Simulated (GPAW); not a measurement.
# CO/Ag(111): dipole along the normal against field, fitted and tested on a withheld row

System: CO/Ag(111), 4 Ag, 1 C and 1 O in the cell. Cell as run: a = 2.892, b = 2.892, c = 23.692 Å, angles 90.0, 90.0, 60.0°, 6 atoms. From the study “CO/Ag(111) in an electric field”.

Method: GPAW, PAW setups; slab in vacuum; induced dipole against applied field (GPAW 26.7.0). Settings shared by all rows: cutoff 500 eV. The in-plane lattice was kept as typed, which isn't the functional's own and leaves some strain; spin-orbit coupling and temperature are left out.

Computed values, one withheld:

| field (V/Å) | dipole along the normal (e·Å) |
| --- | --- |
| -0.2 | -0.1299 |
| -0.1 | -0.0801 |
| -0.05 | ? |
| 0 | -0.0301 |
| 0.05 | -0.0052 |
| 0.1 | 0.0198 |
| 0.2 | 0.0698 |
| 0.3 | 0.1199 |

**Question.** Fit the rows given and predict the dipole along the normal at field = -0.05 V/Å.

**Law.** In a weak field the induced dipole is proportional to the field, so the points should lie on a straight line whose intercept is the permanent dipole. In symbols, p = c0 + c1 F, with dipole along the normal in e·Å.

**Fit.** Least squares on 7 rows: the means are 0.05 for F and -0.00511429 for the value; the sums about the means are Sxx = 0.175 and Sxy = 0.08743. So c1 = Sxy/Sxx = 0.4996 and c0 = -0.00511429 − c1 × 0.05 = -0.030094.

| field (V/Å) | computed | fit | computed − fit |
| --- | --- | --- | --- |
| -0.2 | -0.1299 | -0.13001 | 0.00011 |
| -0.1 | -0.0801 | -0.08005 | -0.00005 |
| 0 | -0.0301 | -0.03009 | -0.00001 |
| 0.05 | -0.0052 | -0.00511 | -0.00009 |
| 0.1 | 0.0198 | 0.01987 | -0.00007 |
| 0.2 | 0.0698 | 0.06983 | -0.00003 |
| 0.3 | 0.1199 | 0.11979 | 0.00011 |

The slope, 0.5 e Å²/V, is the response of the cell; times 14.40 eV Å it is a polarisability volume α of 7.19 Å³. Over the cell's area of 7.243 Å², 4πα/A = 12.5 Å, which in a slab model is d (1 − 1/ε).

**Prediction.** At field = -0.05 V/Å the law predicts -0.05507 e·Å. The computed value is -0.0551 e·Å, within one unit of its last digit of the prediction. The row lies between fitted rows, so this is an interpolation. The miss is of the size of the rounding of the printed values.

Wall times in the study that this comes from, which may hold more runs than are used here (GPAW, whole script, PBE, Ag4CO, 6 atoms, k-mesh 12×12, cutoff 500 eV): 8 runs, 6.2 to 20 min each, on 1 thread of Arm Neoverse N1, shared host.

[Hosts, paths, dates, database ids (printed as entryN), source tags and the programs' standing remarks are cut or masked in the printed files.]
